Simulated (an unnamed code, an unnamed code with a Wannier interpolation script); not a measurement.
# G0W0 band structure of MoSO (2H monolayer (Janus))

Wanted: quasiparticle gap and band widths of MoSO (2H monolayer (Janus)) over the whole zone.

Method: PBE, Wannier functions and G0W0, plane waves, PAW, in the unnamed code.

Report form: the programs' logs are mostly left out.

**1. The structure**

The cell holds 3 atoms: 1 Mo, 1 O and 1 S. Its edges and angles: a = 3.000 Å, b = 3.000 Å, c = 28.800 Å, α = 90.0°, β = 90.0°, γ = 120.0°. Vacuum lies along c.

The structure was relaxed with PBE. The structure was generated from a model, not taken from a measurement. The runs that relaxed it are not among those shown. The default PAW set here is soft_2. Its files were made with PBE. The Coulomb interaction is cut off across the vacuum.

**2. PBE bands**

The cheap functional maps the bands first; the places of the edges decide which points the dearer methods must see.

This step: DFT, PBE, plane waves, PAW.

Contents of input.yaml:

```yaml
crystal:
  lattice:
    - [3.0000207014, 0.0, 0.0]
    - [-1.5000103507, 2.5980941393, 0.0]
    - [0.0, 0.0, 28.8]
  atoms:
    - { symbol: Mo, position: [0.3333333333, 0.6666666667, 0.5083344831] }
    - { symbol: O, position: [0.6666666667, 0.3333333333, 0.5482179955] }
    - { symbol: S, position: [0.6666666667, 0.3333333333, 0.4517820045] }
  periodic: [true, true, false]
kpoints:
  mp_grid: { grid: [12, 12, 1] }
  band_path:
    path:
      - [0, 0, 0]
      - [0.5, 0, 0]
      - [0.3333333333333, 0.3333333333333, 0]
      - [0, 0, 0]
    npoints: 10
hamiltonian:
  xc: pbe
scf:
  occupations: { method: fermi_dirac, width: 0.02 }
  n_extra_bands: 110
output:
  eigenvalues: true
  forces: true
  stress: true
  fatbands: true
  write_density: true
  write_potential: true
  elf: true
  volumetric_format: npy
```

Started as:

```bash
> dft run input.yaml --threads 4 --pin off --max-ram 18432MiB --backend cpu --events-out ev --progress --plain --runs-dir out
```

Run time: 74 s. Hardware: 4 threads of Arm Neoverse V1, shared host; peak memory 1.2 GiB; 4.8 min of CPU time.

Numbers from this step:

```yaml
filled_bands: 13
gap: 1.087 eV
valence_top_at: Γ
conduction_bottom_at: K
least_direct_gap: 2.041 eV
```

The gap is indirect, with the least direct gap 0.95 eV higher.

Electronic bands along the path, in eV, zero at the top of the highest nominally filled band:

| point | band 10 | band 11 | band 12 | band 13 | band 14 | band 15 | band 16 | band 17 |
| --- | --- | --- | --- | --- | --- | --- | --- | --- |
| Γ | -3.24 | -2.21 | -2.21 | 0.00 | 2.04 | 2.04 | 2.63 | 2.63 |
| halfway | -4.29 | -2.66 | -2.55 | -1.10 | 1.66 | 1.94 | 2.59 | 3.41 |
| M | -4.85 | -2.81 | -2.15 | -1.12 | 1.94 | 2.12 | 3.20 | 3.97 |
| halfway | -4.26 | -3.33 | -2.85 | -1.04 | 1.51 | 2.53 | 3.38 | 3.60 |
| K | -4.76 | -3.81 | -3.02 | -1.04 | 1.09 | 2.77 | 3.28 | 3.97 |
| halfway | -4.11 | -3.17 | -2.45 | -1.19 | 1.52 | 2.12 | 2.48 | 3.62 |
| Γ | -3.24 | -2.21 | -2.21 | 0.00 | 2.04 | 2.04 | 2.63 | 2.63 |

Electrostatic potential energy in the ca plane at fractional y = 0.333, with atoms of O and S within 0.2 Å of it. With pseudopotentials it is smooth inside the atoms' cores, unlike the true potential.

Values in eV, 5 rows by 16 columns, each cell a mean:
```
 -1  -1  -1  -1  -1  -1 -14 -31 -11 -15 -14   1   1   1   1   1
 -1  -1  -1  -1  -1  -1 -23 -38 -11 -25 -29   1   1   1   1   1
 -1  -1  -1  -1  -1  -1 -14 -32 -11 -16 -14   1   1   1   1   1
 -1  -1  -1  -1  -1  -1  -4  -8 -19 -16  -2   1   1   1   1   1
 -1  -1  -1  -1  -1  -1  -3  -7 -19 -16  -2   1   1   1   1   1
```
Columns run along c (16.0 Å, from fractional 0.20 to 0.76 of the cell; values clipped at the 3rd and 97th percentile), rows up along a (3.0 Å). Atoms in or near the plane, at fractional coordinates: O at (0.55, 0.67), S at (0.45, 0.67).

ELF in the ca plane at fractional y = 0.333, with atoms of O and S within 0.2 Å of it. It is the smooth field of the valence electrons, not physical close to the nuclei.

Ten even steps from '0' (0.00) to '9' (0.95), each cell a mean:
```
00000000000000147898886212578642000000000000
00000000000001479995377315778874100000000000
00000000000002579992057325747974100000000000
00000000000001379996577314778863100000000000
00000000000000136888885212477641000000000000
00000000000000001345542232122100000000000000
00000000000000000011211243100000000000000000
00000000000000002356652232123210000000000000
```
Columns run along c (16.0 Å, from fractional 0.20 to 0.76 of the cell), rows up along a (3.0 Å). Atoms in or near the plane, at fractional coordinates: O at (0.55, 0.67), S at (0.45, 0.67).

**3. Wannier functions (Mo:4d O:2p S:3p) on 24×24×1**

Localised functions give a small Hamiltonian that interpolates between mesh points at no cost.

This step: maximally localised Wannier functions, PBE, plane waves, PAW.

input.yaml, the sections that differ from step 2:

```yaml
kpoints:
  mp_grid: { grid: [12, 12, 1] }
scf:
  occupations: { method: fixed }
  n_extra_bands: 110
output:
  wannier:
    kmesh: [24, 24, 1]
    projections:
      - { species: Mo, l: d, shell: 4 }
      - { species: O, l: p, shell: 2 }
      - { species: S, l: p, shell: 3 }
    minimise: true
    write_hr: true
    seedname: w
    conv_tol: 1.0e-07
    max_iter: 4000
    disentanglement:
      window: [-12.92, -0.21]
      frozen_window: [-12.92, -3.21]
      conv_tol: 1.0e-08
# crystal, hamiltonian: as in step 2
```

It took 2.3 min on 4 threads; peak memory 5.5 GiB; 8.7 min of CPU time.

w.win, one line in 2:

```text
! dft wannier90 interface
! states of the run's bands (counted from 1): 1-20
num_wann  = 11
conv_tol = 1e-7
dis_win_min = -12.92
dis_froz_min = -12.92
dis_num_iter = 10000
guiding_centres = true
write_hr = true
begin unit_cell_cart
        3.000020701404844                      0.0                      0.0
                      0.0                      0.0                     28.8

Mo        0.3333333333333333       0.6666666666666666             0.5083344831
S         0.6666666666666666       0.3333333333333333             0.4517820045
```

Numbers from this step:

* gauge-invariant spread: 14.14 Å²
* diagonal spread: 0.01483 Å²
* off-diagonal spread: 0.7421 Å²
* total spread: 14.90 Å²
* least projectability: 0.5382
* localisation steps: 54
* disentanglement steps: 28
* r.m.s. interpolation error: 2.66e-5 eV
* r.m.s. error near the gap: 3.03e-5 eV

Near the gap the model misses directly solved bands by 0.0 meV r.m.s. and by 0 meV at most in the window tested. This tests the starting bands, not the corrections carried with them.

Wannier functions, by row:

| function | x (Å) | y (Å) | z (Å) | spread (Å²) | nearest atom | distance (Å) |
| --- | --- | --- | --- | --- | --- | --- |
| 1 | 0.111 | 1.784 | 14.56 | 1.397 | Mo1 | 0.144 |
| 2 | -0.029 | 1.695 | 14.52 | 1.634 | Mo1 | 0.126 |
| 3 | 0.018 | 1.776 | 14.52 | 1.634 | Mo1 | 0.126 |
| 4 | 0.011 | 1.61 | 14.56 | 1.397 | Mo1 | 0.144 |
| 5 | -0.111 | 1.796 | 14.56 | 1.4 | Mo1 | 0.153 |
| 6 | 1.492 | 0.871 | 15.84 | 0.794 | O2 | 0.048 |
| 7 | 1.512 | 0.878 | 15.73 | 0.832 | O2 | 0.056 |
| 8 | 1.496 | 0.849 | 15.73 | 0.832 | O2 | 0.056 |
| 9 | 1.42 | 0.82 | 12.97 | 1.66 | S3 | 0.1 |
| 10 | 1.579 | 0.819 | 12.97 | 1.659 | S3 | 0.099 |
| 11 | 1.501 | 0.958 | 12.97 | 1.66 | S3 | 0.1 |

Frozen up to 2.59 eV; above it the model need not follow the bands. The electronic bands at the labelled points (eV, zero at the valence-band top):

(Unchanged from step 2.)

The same for Kohn-Sham, solved directly:

| point | band 10 | band 11 | band 12 | band 13 | band 14 | band 15 | band 16 | band 17 |
| --- | --- | --- | --- | --- | --- | --- | --- | --- |
| Γ | -3.24 | -2.21 | -2.21 | 0.00 | 2.04 | 2.04 | 2.63 | 2.63 |
| M | -4.85 | -2.81 | -2.15 | -1.12 | 1.94 | 2.12 | 3.20 | 3.97 |
| K | -4.76 | -3.81 | -3.02 | -1.04 | 1.09 | 2.77 | 3.28 | 3.97 |
| Γ | -3.24 | -2.21 | -2.21 | 0.00 | 2.04 | 2.04 | 2.63 | 2.63 |

**4. G0W0 at every point of the mesh: 12×12×1 mesh, 364 empty bands, screening to 80 eV**

Now the one-shot GW correction: screening in the RPA, then the self-energy of the levels asked for.

This step: G0W0 on PBE, plane waves, PAW.

input.yaml, the sections that differ from step 3:

```yaml
scf:
  occupations: { method: fixed }
gw:
  n_empty_bands: 364
  ecut_chi: 80.0
  qp_bands: [v7, c4]
  screening: { model: contour_deformation }
# crystal, kpoints, hamiltonian: as in step 3
# output: removed
```

The job ended after 42 min (4 threads; peak memory 2.7 GiB).

Numbers from this step:

```yaml
bands_summed: 377
plane_waves_in_the_screening_matrix: 355
q_points_in_the_mesh: 144
g0w0_gap_on_the_mesh: 1.882 eV
k_of_the_valence_top: 0, 0, 0
k_of_the_conduction_bottom: 0.3333, 0.3333, 0
starting_gap_on_the_mesh: 1.087 eV
z_at_the_valence_top: 0.7110
z_at_the_conduction_bottom: 0.7158
least_direct_g0w0_gap_on_the_computed_points: 2.940 eV
```

The gap on the mesh goes from 1.09 eV to 1.88 eV, a correction of +0.79 eV. Between the two edge states, bare exchange in place of the xc potential would open the gap by 5.81 eV, and correlation takes back 5.02 eV.

**5. Interpolating the corrections**

A script adds the corrections, carried to the Wannier functions and back, to the PBE levels, along the path and on a 26×26×1 mesh.

```
G0W0 gap over the zone     : 1.882 eV
valence top at             : Γ
conduction bottom at       : K
starting gap over the zone : 1.087 eV
least direct G0W0 gap      : 2.940 eV
G0W0 gap on the mesh       : 1.882 eV
valence width, start       : 6.969 eV
valence width, G0W0        : 7.332 eV
gap by a rigid shift       : 1.882 eV
```

Levels solved directly plus the interpolated quasiparticle correction. Limits: finite bands, cutoff and mesh; gap short on this mesh; no spin-orbit coupling. Quasiparticle bands along the path, in eV, zero at the valence-band top of each set:

| point | band 10 | band 11 | band 12 | band 13 | band 14 |
| --- | --- | --- | --- | --- | --- |
| Γ | -3.68 | -2.34 | -2.34 | 0.00 | 2.95 |
| halfway | -4.55 | -3.06 | -2.77 | -1.16 | 2.43 |
| M | -4.98 | -3.19 | -2.43 | -1.24 | 2.76 |
| halfway | -4.46 | -3.67 | -3.18 | -1.10 | 2.34 |
| K | -5.01 | -4.08 | -3.28 | -1.06 | 1.88 |
| halfway | -4.35 | -3.45 | -2.80 | -1.24 | 2.28 |
| Γ | -3.68 | -2.34 | -2.34 | 0.00 | 2.95 |

The same for PBE:

| point | band 10 | band 11 | band 12 | band 13 | band 14 |
| --- | --- | --- | --- | --- | --- |
| Γ | -3.24 | -2.21 | -2.21 | 0.00 | 2.04 |
| M | -4.85 | -2.81 | -2.15 | -1.12 | 1.94 |
| K | -4.76 | -3.81 | -3.02 | -1.04 | 1.09 |
| Γ | -3.24 | -2.21 | -2.21 | 0.00 | 2.04 |

Corrections by starting level (eV, on the run's own energy scale, so only their differences matter):

| start | correction |
| --- | --- |
| -6.97 | −0.32 |
| -6.19 | −0.20 |
| -5.44 | −0.17 |
| -4.95 | −0.20 |
| -4.72 | −0.04 |
| -3.98 | −0.21 |
| -3.02 | −0.22 |
| -2.58 | −0.29 |
| -2.22 | −0.23 |
| -1.10 | +0.002 |
| -0.13 | +0.04 |
| 1.29 | +0.84 |
| 1.58 | +0.83 |
| 1.99 | +0.90 |
| 2.15 | +0.90 |
| 2.69 | +0.80 |
| 3.26 | +0.92 |
| 3.93 | +0.90 |

**6. PBE+SOC bands, for comparison**

Spin-orbit coupling can split or shift the edges; a non-collinear run measures by how much.

This step: DFT, PBE with spin-orbit coupling, plane waves, PAW.

input.yaml, the sections that differ from step 4:

```yaml
kpoints:
  mp_grid: { grid: [12, 12, 1] }
  band_path:
    path:
      - [0, 0, 0]
      - [0.5, 0, 0]
      - [0.3333333333333, 0.3333333333333, 0]
      - [0, 0, 0]
    npoints: 10
scf:
  occupations: { method: fermi_dirac, width: 0.02 }
  n_extra_bands: 10
magnetization:
  noncollinear: true
  spin_orbit: true
output:
  eigenvalues: true
  forces: true
  stress: true
# crystal, hamiltonian: as in step 4
# gw: removed
```

Wall time 27 s (4 threads); peak memory 1.1 GiB; 1.8 min of CPU time.

Numbers from this step:

| Property | Result |
| --- | --- |
| filled bands | 26 |
| gap | 1.082 eV |
| valence top at | Γ |
| conduction bottom at | K |
| least direct gap | 2.028 eV |

The gap stands −0.01 eV against PBE.

Electronic bands along the path, in eV, zero at the top of the highest nominally filled band:

| point | band 23 | band 24 | band 25 | band 26 | band 27 | band 28 | band 29 | band 30 |
| --- | --- | --- | --- | --- | --- | --- | --- | --- |
| Γ | -2.20 | -2.20 | 0.00 | 0.00 | 2.03 | 2.03 | 2.04 | 2.04 |
| halfway | -2.55 | -2.53 | -1.11 | -1.09 | 1.61 | 1.70 | 1.93 | 1.94 |
| M | -2.15 | -2.15 | -1.12 | -1.12 | 1.93 | 1.93 | 2.13 | 2.13 |
| halfway | -2.86 | -2.85 | -1.09 | -0.99 | 1.49 | 1.53 | 2.46 | 2.59 |
| K | -3.03 | -3.01 | -1.11 | -0.97 | 1.08 | 1.09 | 2.74 | 2.80 |
| halfway | -2.47 | -2.42 | -1.22 | -1.15 | 1.49 | 1.54 | 2.08 | 2.15 |
| Γ | -2.20 | -2.20 | 0.00 | 0.00 | 2.03 | 2.03 | 2.04 | 2.04 |

**7. Summary of results**

| Quantity | Value |
| --- | --- |
| PBE gap | 1.09 eV |
| G0W0 gap over the zone | 1.88 eV, indirect |
| least direct G0W0 gap, in the model | 2.94 eV |
| with the spin-orbit change | 1.88 eV |
| GW settings | 12×12×1 mesh, 364 empty bands, screening to 80 eV |
| known limits | not at the basis limit; no spin-orbit coupling |

The Wannier model follows the PBE bands to under 1 meV r.m.s. near the gap. The G0W0 gap over the zone is 1.88 eV, indirect, from Γ to K; on the mesh alone it is 1.88 eV, nearly the same. The valence width in the model goes from 6.97 eV to 7.33 eV. PBE+SOC gives a gap of 1.08 eV on the same path, a spin-orbit change of −0.01 eV that would bring the G0W0 gap to 1.88 eV. Bands and cutoff are finite, so the gap is not at the basis limit. The miss can reach some tenths of an eV and take either sign; the mesh is an error of its own. Above the frozen window of the model the interpolated levels need not meet the computed ones, even at points of the mesh.

[Paths, hosts, dates, memory and timing lines, banners, echoed tables and standing remarks are left out of the program output.]

[Logs are printed without paths, hosts, clocks, repeated set-up lines and the standing remarks that a program may print on its own settings, such as how far it seeks lower states.]

[Runs of the session that timed out or met a known fault of the program may be left out.]

[Hosts, paths, dates, database ids (printed as entryN), source tags and the programs' standing remarks are cut or masked in the printed files.]
